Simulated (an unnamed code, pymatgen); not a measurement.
# From a powder pattern to the unit cell

A single-phase powder gives the lines below with Ag Kα (mean) X-rays, λ = 0.560885 Å. Its formula is SrRhS3.

Simulated with pymatgen: kinematic powder X-ray diffraction, neutral independent atoms without anomalous dispersion, Lorentz-polarisation factor of an unpolarised beam without monochromator; isotropic B of 0.41 Å² (Rh), 0.46 Å² (Sr) and 0.56 Å² (S). Listed are lines of intensity 0.1 or more between 0° and 35°, the first 20.

| 2θ (°) | d (Å) | I |
| --- | --- | --- |
| 6.878 | 4.6748 | 13.3 |
| 9.733 | 3.3056 | 100.0 |
| 11.928 | 2.6990 | 10.3 |
| 13.782 | 2.3374 | 66.4 |
| 15.418 | 2.0907 | 5.6 |
| 16.900 | 1.9085 | 46.9 |
| 19.538 | 1.6528 | 46.6 |
| 20.736 | 1.5583 | 2.7 |
| 21.871 | 1.4783 | 21.6 |
| 22.953 | 1.4095 | 3.7 |
| 23.988 | 1.3495 | 16.0 |
| 24.983 | 1.2966 | 1.1 |
| 25.942 | 1.2494 | 24.3 |
| 27.768 | 1.1687 | 7.2 |
| 28.641 | 1.1338 | 1.4 |
| 29.490 | 1.1019 | 11.4 |
| 30.317 | 1.0725 | 1.5 |
| 31.124 | 1.0453 | 19.1 |
| 31.913 | 1.0201 | 0.9 |
| 32.685 | 0.9967 | 5.1 |

Q: What are the crystal system, the lattice parameters and the possible space groups?

Take 1/d² = (2 sin θ/λ)² for each line. The values are whole multiples N of one number, 0.045758 Å⁻², so the metric is cubic with N = h² + k² + l².

```
2θ (°)  1/d² (Å⁻²)   N       hkl  a = d√N (Å)
 6.878     0.04575   1       100       4.6751
 9.733     0.09151   2       110       4.6751
11.928     0.13727   3       111       4.6749
13.782     0.18304   4       200       4.6748
15.418     0.22879   5       210       4.6748
16.900     0.27456   6       211       4.6748
19.538     0.36606   8       220       4.6748
20.736     0.41182   9  221, 300       4.6748
21.871     0.45758  10       310       4.6749
22.953     0.50335  11       311       4.6748
23.988     0.54909  12       222       4.6749
24.983     0.59485  13       320       4.6749
25.942     0.64059  14       321       4.6749
27.768     0.73211  16       400       4.6749
28.641     0.77790  17  410, 322       4.6748
29.490     0.82366  18  411, 330       4.6748
30.317     0.86941  19       331       4.6748
31.124     0.91515  20       420       4.6749
31.913     0.96092  21       421       4.6748
32.685     1.00669  22       332       4.6748
```

Cell: a = 4.6748 Å; volume 102.2 Å³.

In the true structure no condition holds for general hkl: the lattice is primitive. The space group sets no further condition on zones or rows. Absences alone leave P23, Pm-3, P432, P-43m and Pm-3m; intensities must choose among them.

In the model, 1 formula unit of SrRhS3 fills the cell, 20.4 Å³ a site, density 4.66 g/cm³.

Structure used (SrRhS3, Pm-3m (no. 221)):

```
site  atom    x    y    z
  1b    Rh  1/2  1/2  1/2
  1a    Sr    0    0    0
  3c     S  1/2    0  1/2
```

A made-up structure: cell and coordinates come from a PBEsol relaxation of a made-up starting structure.

Run times and hardware (SrRhS3), all on 4 threads of Intel Xeon Platinum 8375C at 2.90GHz (Ice Lake), shared host:

| program | run | level | atoms | k-mesh | cutoff | wall time |
| --- | --- | --- | --- | --- | --- | --- |
| pymatgen | X-ray powder pattern | – | – | – | – | 1.4 s |
| unnamed code | cell relaxation | PBEsol | 5 | 6×6×6 | 420 eV | 3.4 s |

[Logs are printed without paths, hosts, clocks, repeated set-up lines and the standing remarks that a program may print on its own settings, such as how far it seeks lower states.]

[A formula made up here can match a known compound.]
